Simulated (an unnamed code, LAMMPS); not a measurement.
# Convergence of a linear-scaling basis for amorphous SiO1.8 (157 atoms), part 2 of 3

Aim: test how closely localised support functions follow the reference on amorphous SiO1.8 (157 atoms), and at what cost. A setting counts as converged where the r.m.s. difference of forces stays under 1 % of the r.m.s. force.

unnamed code; Kohn-Sham DFT, PBE, PAW (set soft_2), plane waves.

The cell: 56 Si and 101 O. The quench rate of 10 K/ps is orders of magnitude faster than experiment. The starting topology of bonds comes from the classical model. Only the Γ point is sampled, in a cell whose shortest periodic width is 13 Å.

So far. Step 4 (Support functions medium): Forces differ from the reference by 0.69 meV/Å r.m.s., 0.045 % of their size, well within a tolerance of 1 %; the energy by -4.6 meV/atom. It took 4.8 min and 14 cycles; the reference's time can't be set against it, since the two runs asked for unlike analyses. Step 5 (Support functions low): Forces differ from the reference by 0.71 meV/Å r.m.s., 0.047 % of their size, well within a tolerance of 1 %; the energy by -4.6 meV/atom.

## Step 6: Support functions medium, spacing 0.33 Å

The grid spacing sets how fine a wave the support functions can hold. Besides, the program derives a nominal cutoff of 464 eV for this run, against the reference's 420.

This step: Kohn-Sham DFT, PBE, PAW (set soft_2), localised support functions (medium) (unnamed code).

Contents of input.yaml:

```yaml
crystal:
  lattice:
    - [13.3032, 0.0, 0.0]
    - [0.0, 13.3032, 0.0]
    - [0.0, 0.0, 13.3032]
  atoms:
    [... the 157 atom lines of step 3 ...]
kpoints:
  mp_grid: { grid: [1, 1, 1] }
hamiltonian:
  xc: pbe
scf:
  occupations: { method: fermi_dirac, width: 0.05 }
  eigensolver: { kind: { support_functions: { accuracy: medium, spacing: 0.33 } } }
  max_iter: 150
output:
  forces: true
  eigenvalues: true
```

On the command line:

```bash
$ dft run input.yaml --threads 4 --pin off --max-ram 8192MiB --backend cpu --events-out ev --progress --plain --runs-dir out
```

Numbers of over 12 decimals in the logs are rounded to 6 here.

The log of the run:

```text
[...]
Crystal: 157 atoms, lattice volume = 2354.336 Å³
Basis set: ecut = 464 eV, 53355 PW (Γ), exchange–correlation on 192×192×192 points (8 copies of the dense FFT grid, shifted against one another)
Bands: 498, of which v1, the nominal top of the filled ones, is band 415 counted from 1 (414 counted from 0)
Symmetry: 1 space group operations
k-points: 1
[...]
SCF iter   1: F=—  HF=-92964.816113 eV  |F-HF|=—  |Δ(HF+E_count)|=         —  Δρ=1.08e-1  dr2=2.97e2  ethr=1.00e-1
[...]
SCF iter  14: F=-92998.141397 eV  HF=-92998.141396 eV  |F-HF|=3.18e-7  |Δ(HF+E_count)|=   2.54e-3  Δρ=7.04e-6  dr2=2.51e-6  ethr=1.07e-9
SCF 1 converged in 14 iterations: F = -92998.174865 eV  dr2 = 2.51e-6
[...]
SCF converged after 14 iterations
[...]
Free energy (F): -92998.174865 eV
[...]
Internal energy: -92997.824489 eV  (E = F + TS)
E sigma→0 (E₀):  -92997.999677 eV
Entropy (-TS):   -0.350376 eV (-2.232 meV/atom)
Fermi energy:    6.149547 eV
[...]
--- Forces (eV/Å), atoms counted from 1 ---
  atom   1  Si     0.42673851     0.34431247     0.75679963
  atom   2  Si     0.69234442    -0.71075975    -2.14372818
  atom   3  Si     0.53414358    -1.35854592     0.25299280
  atom   4  Si    -1.67540719    -1.66543858    -1.34972626
  atom   5  Si     2.34445992    -0.60913311    -1.25056487
  atom   6  Si    -0.64904039     0.22683838    -1.82644234
  atom   7  Si    -3.34967940     1.45391183    -1.94115360
  atom   8  Si     0.84982949     1.66985232     0.80627753
  atom   9  Si     1.56552113     1.92921936     1.48104803
  atom  10  Si     0.09605916    -0.18143063    -0.52087314
  atom  11  Si    -3.19682208    -0.20484105     3.12632510
  atom  12  Si    -4.80966806    -2.76553040     6.79178076
  atom  13  Si    -1.45840197     3.15490800    -0.84703750
  atom  14  Si     2.43411438     1.68832816    -1.20777834
[...]
atom 156  O     -0.91791872     0.54036317     0.88697000
  atom 157  O      1.33115891    -0.56901511     0.38271773
  max |Σ_I F_I| component: 8.12e-2 eV/Å
--- Band table (eV) ---
[...]
```

The job ended after 86 s (4 threads of Arm Neoverse V1, shared host; peak memory 3.1 GiB).

The program notes that the grid leaves an egg-box force.

Forces differ from the reference by 29 meV/Å r.m.s., 1.9 % of their size, over a tolerance of 1 %; the energy by -13 meV/atom. The setting is coarser than the default on purpose.

## Step 7: Support functions medium, spacing 0.275 Å

The grid spacing sets how fine a wave the support functions can hold. Besides, the program derives a nominal cutoff of 464 eV for this run, against the reference's 420.

input.yaml, the sections that differ from step 6:

```yaml
scf:
  occupations: { method: fermi_dirac, width: 0.05 }
  eigensolver: { kind: { support_functions: { accuracy: medium, spacing: 0.275 } } }
  max_iter: 150
# crystal, kpoints, hamiltonian, output: as in step 6
```

The log of the run:

```text
[...]
Crystal: 157 atoms, lattice volume = 2354.336 Å³
Basis set: ecut = 464 eV, 53355 PW (Γ), exchange–correlation on 192×192×192 points (8 copies of the dense FFT grid, shifted against one another)
Bands: 498, of which v1, the nominal top of the filled ones, is band 415 counted from 1 (414 counted from 0)
Symmetry: 1 space group operations
k-points: 1
[...]
SCF iter   1: F=—  HF=-92965.751248 eV  |F-HF|=—  |Δ(HF+E_count)|=         —  Δρ=1.08e-1  dr2=2.98e2  ethr=1.00e-1
[...]
SCF iter  15: F=-92997.676415 eV  HF=-92997.676415 eV  |F-HF|=2.43e-7  |Δ(HF+E_count)|=   1.76e-6  Δρ=3.46e-6  dr2=5.35e-7  ethr=5.93e-10
SCF 1 converged in 15 iterations: F = -92997.708788 eV  dr2 = 5.35e-7
[...]
SCF converged after 15 iterations
[...]
Free energy (F): -92997.708788 eV
[...]
Internal energy: -92997.358225 eV  (E = F + TS)
E sigma→0 (E₀):  -92997.533507 eV
Entropy (-TS):   -0.350563 eV (-2.233 meV/atom)
Fermi energy:    6.150900 eV
[...]
--- Forces (eV/Å), atoms counted from 1 ---
  atom   1  Si     0.43004239     0.33420219     0.77740253
  atom   2  Si     0.69202453    -0.70628920    -2.13444524
  atom   3  Si     0.52932054    -1.35989306     0.25804238
  atom   4  Si    -1.68972590    -1.66988658    -1.35596451
  atom   5  Si     2.34532171    -0.60156000    -1.24712474
  atom   6  Si    -0.65396300     0.22489461    -1.82730138
  atom   7  Si    -3.36054956     1.45196376    -1.94842453
  atom   8  Si     0.84480977     1.67291834     0.81895441
  atom   9  Si     1.56258919     1.93534844     1.48229707
  atom  10  Si     0.09867021    -0.19203528    -0.52422138
  atom  11  Si    -3.17855674    -0.21816729     3.12024441
  atom  12  Si    -4.81676009    -2.77295993     6.78821101
  atom  13  Si    -1.45941995     3.15972507    -0.84199192
  atom  14  Si     2.43310284     1.69670147    -1.21877569
[...]
atom 156  O     -0.91290140     0.50489172     0.93506602
  atom 157  O      1.32158787    -0.49367413     0.35854950
  max |Σ_I F_I| component: 4.28e-2 eV/Å
--- Band table (eV) ---
[...]
```

Wall time 1.8 min (4 threads); peak memory 3.5 GiB.

Forces differ from the reference by 7.8 meV/Å r.m.s., 0.52 % of their size, within a tolerance of 1 %; the energy by -9.8 meV/atom. The setting is coarser than the default on purpose.

## Step 8: Support functions medium, spacing 0.238 Å

The grid spacing sets how fine a wave the support functions can hold. Besides, the program derives a nominal cutoff of 464 eV for this run, against the reference's 420.

input.yaml, the sections that differ from step 7:

```yaml
scf:
  occupations: { method: fermi_dirac, width: 0.05 }
  eigensolver: { kind: { support_functions: { accuracy: medium, spacing: 0.238 } } }
  max_iter: 150
# crystal, kpoints, hamiltonian, output: as in step 7
```

The log of the run:

```text
[...]
Crystal: 157 atoms, lattice volume = 2354.336 Å³
Basis set: ecut = 464 eV, 53355 PW (Γ), exchange–correlation on 192×192×192 points (8 copies of the dense FFT grid, shifted against one another)
Bands: 498, of which v1, the nominal top of the filled ones, is band 415 counted from 1 (414 counted from 0)
Symmetry: 1 space group operations
k-points: 1
[...]
SCF iter   1: F=—  HF=-92966.098425 eV  |F-HF|=—  |Δ(HF+E_count)|=         —  Δρ=1.08e-1  dr2=2.99e2  ethr=1.00e-1
[...]
SCF iter  15: F=-92997.244373 eV  HF=-92997.244374 eV  |F-HF|=6.86e-7  |Δ(HF+E_count)|=   3.93e-6  Δρ=5.00e-6  dr2=1.29e-6  ethr=5.74e-10
SCF 1 converged in 15 iterations: F = -92997.276910 eV  dr2 = 1.29e-6
[...]
SCF converged after 15 iterations
[...]
Free energy (F): -92997.276910 eV
[...]
Internal energy: -92996.926265 eV  (E = F + TS)
E sigma→0 (E₀):  -92997.101588 eV
Entropy (-TS):   -0.350645 eV (-2.233 meV/atom)
Fermi energy:    6.151250 eV
[...]
--- Forces (eV/Å), atoms counted from 1 ---
  atom   1  Si     0.42767000     0.33229377     0.77966903
  atom   2  Si     0.69061217    -0.70763433    -2.13294965
  atom   3  Si     0.52843885    -1.36097342     0.26051049
  atom   4  Si    -1.68944990    -1.66859446    -1.35836330
  atom   5  Si     2.34728300    -0.59694418    -1.24322340
  atom   6  Si    -0.65667745     0.22473319    -1.82640020
  atom   7  Si    -3.36022385     1.45207567    -1.94960773
  atom   8  Si     0.84424497     1.66637794     0.81337674
  atom   9  Si     1.56400896     1.93979530     1.48506143
  atom  10  Si     0.08323687    -0.19441226    -0.52126359
  atom  11  Si    -3.18155071    -0.21643080     3.12737426
  atom  12  Si    -4.81418643    -2.77383817     6.78941746
  atom  13  Si    -1.45938620     3.16253015    -0.83835312
  atom  14  Si     2.43120852     1.69702890    -1.22050115
[...]
atom 156  O     -0.91809244     0.49196359     0.93155400
  atom 157  O      1.32785749    -0.49922295     0.35067359
  max |Σ_I F_I| component: 1.10e-2 eV/Å
--- Band table (eV) ---
[...]
```

It took 2.1 min on 4 threads; peak memory 4 GiB; 8.1 min of CPU time.

Forces differ from the reference by 1.5 meV/Å r.m.s., 0.099 % of their size, well within a tolerance of 1 %; the energy by -7.0 meV/atom. The setting is coarser than the default on purpose.

## Step 9: Support functions medium, spacing 0.211 Å

The grid spacing sets how fine a wave the support functions can hold. Besides, the program derives a nominal cutoff of 464 eV for this run, against the reference's 420.

input.yaml, the sections that differ from step 8:

```yaml
scf:
  occupations: { method: fermi_dirac, width: 0.05 }
  eigensolver: { kind: { support_functions: { accuracy: medium, spacing: 0.211 } } }
  max_iter: 150
# crystal, kpoints, hamiltonian, output: as in step 8
```

The log of the run:

```text
[...]
Crystal: 157 atoms, lattice volume = 2354.336 Å³
Basis set: ecut = 464 eV, 53355 PW (Γ), exchange–correlation on 192×192×192 points (8 copies of the dense FFT grid, shifted against one another)
Bands: 498, of which v1, the nominal top of the filled ones, is band 415 counted from 1 (414 counted from 0)
Symmetry: 1 space group operations
k-points: 1
[...]
SCF iter   1: F=—  HF=-92965.769231 eV  |F-HF|=—  |Δ(HF+E_count)|=         —  Δρ=1.08e-1  dr2=2.98e2  ethr=1.00e-1
[...]
SCF iter  13: F=—  HF=-92996.843116 eV  |F-HF|=—  |Δ(HF+E_count)|=   2.68e-3  Δρ=1.30e-5  dr2=6.31e-6  ethr=2.31e-9  κ⁻¹=6.7e-5(r=7)
SCF iter  14: F=-92996.843119 eV  HF=-92996.843120 eV  |F-HF|=1.43e-7  |Δ(HF+E_count)|=   4.02e-6  Δρ=4.60e-6  dr2=1.02e-6  ethr=7.60e-10
SCF 1 converged in 14 iterations: F = -92996.877106 eV  dr2 = 1.02e-6
[...]
SCF converged after 14 iterations
[...]
Free energy (F): -92996.877106 eV
[...]
Internal energy: -92996.526489 eV  (E = F + TS)
E sigma→0 (E₀):  -92996.701798 eV
Entropy (-TS):   -0.350616 eV (-2.233 meV/atom)
Fermi energy:    6.151094 eV
[...]
Σ components = -92996.877106   (vs F -92996.877106, Δ=0.00e0)
--- Forces (eV/Å), atoms counted from 1 ---
  atom   1  Si     0.42844619     0.33185466     0.78000976
  atom   2  Si     0.69055861    -0.70757351    -2.13157052
  atom   3  Si     0.52798169    -1.36263969     0.26089148
  atom   4  Si    -1.68860267    -1.66903530    -1.35879340
[...]
atom 157  O      1.32733794    -0.49981022     0.35086841
  max |Σ_I F_I| component: 6.01e-3 eV/Å
--- Band table (eV) ---
[...]
```

Run time: 2.9 min. Hardware: 4 threads; peak memory 4.9 GiB; 11 min of CPU time.

Keys that differ from the reference: support_functions.accuracy = "medium", support_functions.spacing = 0.211 and scf.max_iter = 150.

Forces differ from the reference by 0.69 meV/Å r.m.s., 0.045 % of their size, well within a tolerance of 1 %; the energy by -4.5 meV/atom. It took 2.9 min and 14 cycles; the reference's time can't be set against it, since the two runs asked for unlike analyses.

## Step 10: Support functions medium, spacing 0.165 Å

The grid spacing sets how fine a wave the support functions can hold. Besides, the program derives a nominal cutoff of 464 eV for this run, against the reference's 420.

input.yaml, the sections that differ from step 9:

```yaml
scf:
  occupations: { method: fermi_dirac, width: 0.05 }
  eigensolver: { kind: { support_functions: { accuracy: medium, spacing: 0.165 } } }
  max_iter: 150
# crystal, kpoints, hamiltonian, output: as in step 9
```

The log of the run:

```text
[...]
Crystal: 157 atoms, lattice volume = 2354.336 Å³
Basis set: ecut = 464 eV, 53355 PW (Γ), exchange–correlation on 240×240×240 points (8 copies of the dense FFT grid, shifted against one another)
Bands: 498, of which v1, the nominal top of the filled ones, is band 415 counted from 1 (414 counted from 0)
Symmetry: 1 space group operations
k-points: 1
[...]
SCF iter   1: F=—  HF=-92966.145460 eV  |F-HF|=—  |Δ(HF+E_count)|=         —  Δρ=1.08e-1  dr2=2.97e2  ethr=1.00e-1
[...]
SCF iter  13: F=—  HF=-92996.867346 eV  |F-HF|=—  |Δ(HF+E_count)|=   2.60e-3  Δρ=1.49e-5  dr2=8.38e-6  ethr=4.87e-9  κ⁻¹=7.7e-5(r=7)
SCF iter  14: F=-92996.869473 eV  HF=-92996.869471 eV  |F-HF|=1.73e-6  |Δ(HF+E_count)|=   2.12e-3  Δρ=7.30e-6  dr2=2.49e-6  ethr=1.01e-9
SCF 1 converged in 14 iterations: F = -92996.900809 eV  dr2 = 2.49e-6
[...]
SCF converged after 14 iterations
[...]
Free energy (F): -92996.900809 eV
[...]
Internal energy: -92996.550163 eV  (E = F + TS)
E sigma→0 (E₀):  -92996.725486 eV
Entropy (-TS):   -0.350646 eV (-2.233 meV/atom)
Fermi energy:    6.151121 eV
[...]
Σ components = -92996.900809   (vs F -92996.900809, Δ=0.00e0)
--- Forces (eV/Å), atoms counted from 1 ---
  atom   1  Si     0.42826814     0.33201211     0.77987588
  atom   2  Si     0.69070961    -0.70723272    -2.13199286
  atom   3  Si     0.52806485    -1.36186132     0.26038956
  atom   4  Si    -1.68869450    -1.66886396    -1.35879239
[...]
atom 157  O      1.32731153    -0.49960557     0.35068911
  max |Σ_I F_I| component: 9.28e-4 eV/Å
--- Band table (eV) ---
[...]
```

Elapsed: 4.9 min, on 4 threads; peak memory 7.1 GiB.

Keys that differ from the reference: support_functions.accuracy = "medium", support_functions.spacing = 0.165 and scf.max_iter = 150.

Forces differ from the reference by 0.69 meV/Å r.m.s., 0.045 % of their size, well within a tolerance of 1 %; the energy by -4.6 meV/atom. It took 4.9 min and 14 cycles; the reference's time can't be set against it, since the two runs asked for unlike analyses.

## Step 11: A changed input

The input is spoilt on purpose; the run shows how that looks.

This step: Kohn-Sham DFT, PBE+U, PAW (set soft_2), plane waves (unnamed code).

input.yaml, the sections that differ from step 10:

```yaml
hamiltonian:
  xc: pbe
  hubbard: { sites: [{ species: O, l: p, u_eff: -5.0 }] }
scf:
  occupations: { method: fermi_dirac, width: 0.05 }
  max_iter: 100
output:
  forces: true
# crystal, kpoints: as in step 10
```

The log of the run:

```text
Si: projections on atomic orbitals take those of the free atom [Ne] 3s2 3p2, of charge +0.00 (hamiltonian.pseudopotentials.projection_atoms); the dataset's partial waves leave at most 6.1e-8 of an orbital's norm unspanned inside its sphere
O: projections on atomic orbitals take those of the free atom [He] 2s2 2p4, of charge +0.00 (hamiltonian.pseudopotentials.projection_atoms); the dataset's partial waves leave at most 1.9e-8 of an orbital's norm unspanned inside its sphere
[...]
Crystal: 157 atoms, lattice volume = 2354.336 Å³
Basis set: ecut = 420 eV, 46297 PW (Γ), exchange–correlation on 180×180×180 points (8 copies of the dense FFT grid, shifted against one another)
Bands: 572, of which v1, the nominal top of the filled ones, is band 415 counted from 1 (414 counted from 0)
Symmetry: 1 space group operations
[...]
k-points: 1
[...]
SCF iter   1: F=—  HF=-93309.769274 eV  |F-HF|=—  |Δ(HF+E_count)|=         —  Δρ=1.03e-1  dr2=2.70e2  ethr=3.10e-3  ⟨swp⟩=6.0  Hψ=2360  notcnv=0  defer=126
[...]
SCF iter  29: F=-93187.629525 eV  HF=-93187.629525 eV  |F-HF|=3.38e-9  |Δ(HF+E_count)|=   1.07e-8  Δρ=2.16e-6  dr2=8.77e-8  ethr=1.20e-11  ⟨swp⟩=4.0  Hψ=1681  notcnv=0
SCF 1 converged in 29 iterations: F = -93187.629525 eV  dr2 = 8.77e-8
[...]
SCF converged after 29 iterations
Free energy (F): -93187.629525 eV
[...]
Internal energy: -93187.302898 eV  (E = F + TS)
E sigma→0 (E₀):  -93187.466212 eV
Entropy (-TS):   -0.326627 eV (-2.080 meV/atom)
Fermi energy:    6.341042 eV
[...]
--- Forces (eV/Å), atoms counted from 1 ---
  atom   1  Si     0.52186444     0.51709695     0.64365130
  atom   2  Si     0.94649977    -0.49639347    -2.25969600
  atom   3  Si     0.72871518    -1.26507836     0.21139949
  atom   4  Si    -1.64266958    -1.18740926    -1.24582363
  atom   5  Si     2.11485052    -0.30658427    -0.95406896
  atom   6  Si    -0.76444614    -0.02710302    -1.71284774
  atom   7  Si    -3.07953747     1.52438976    -1.55166391
  atom   8  Si     0.80098462     1.40442950     0.52558365
  atom   9  Si     1.15820585     1.87932791     1.27207050
  atom  10  Si     0.21151402    -0.57936797    -0.28348889
  atom  11  Si    -3.28440915    -0.10142850     2.89604820
  atom  12  Si    -4.59167144    -2.80585233     6.52187229
  atom  13  Si    -1.58734387     2.77841481    -1.33624375
  atom  14  Si     2.44929010     1.59190825    -0.97074767
[...]
atom 156  O     -0.73968389     0.96260281     1.28206175
  atom 157  O      0.85688753    -0.75775218    -0.00891139
  max |Σ_I F_I| component: 6.43e-5 eV/Å
Occupation matrices written to <dir>
```

Wall time 2.1 min (4 threads); peak memory 3.6 GiB.

The SCF closed, but on a changed input, so its numbers are not taken as the system's.

The fault in the input: a negative U (hamiltonian.hubbard.sites = [{"species": "O", "l": "p", "u_eff": -5.0}]). The fix is to take out hamiltonian.hubbard.sites.

Against the plane-wave single point:

```
r.m.s. difference of force components : 312.2 meV/Å
longest difference of force vectors   : 998.5 meV/Å
force difference over r.m.s. force    : 20.66 %
```

## Step 12: All settings compared

Each row is set against the plane-wave reference (Kohn-Sham DFT, PBE, PAW (set soft_2), plane waves; r.m.s. force component 1.51 eV/Å). Energies are set beside the reference only for runs with its functional, potentials and electron count. Times are for 4 threads of Arm Neoverse V1, shared host. The reference's time includes the DOS, ELF, the stress and grids, which some other runs skip.

```
                                      run  Δ force, r.m.s. (meV/Å)  share of r.m.s. force (%)  Δ energy (meV/atom)  cycles     time  host memory (GiB)
                                reference                        -                          -                    -      25  1.9 min                3.4
                 support functions medium                    0.686                     0.0454                -4.63      14  4.8 min                7.1
                    support functions low                     0.71                     0.0469                -4.59      12  2.4 min                4.9
 support functions medium, spacing 0.33 Å                     29.3                       1.94                -12.7      14     86 s                3.1
support functions medium, spacing 0.275 Å                     7.80                      0.516                -9.78      15  1.8 min                3.5
support functions medium, spacing 0.238 Å                     1.49                     0.0987                -7.03      15  2.1 min                4.0
support functions medium, spacing 0.211 Å                    0.688                     0.0455                -4.48      14  2.9 min                4.9
support functions medium, spacing 0.165 Å                    0.687                     0.0454                -4.63      14  4.9 min                7.1
```

(Part 2 of 3 ends here.)

[Logs are printed without paths, hosts, clocks, repeated set-up lines and the standing remarks that a program may print on its own settings, such as how far it seeks lower states.]

[Hosts, paths, dates, database ids (printed as entryN), source tags and the programs' standing remarks are cut or masked in the printed files.]
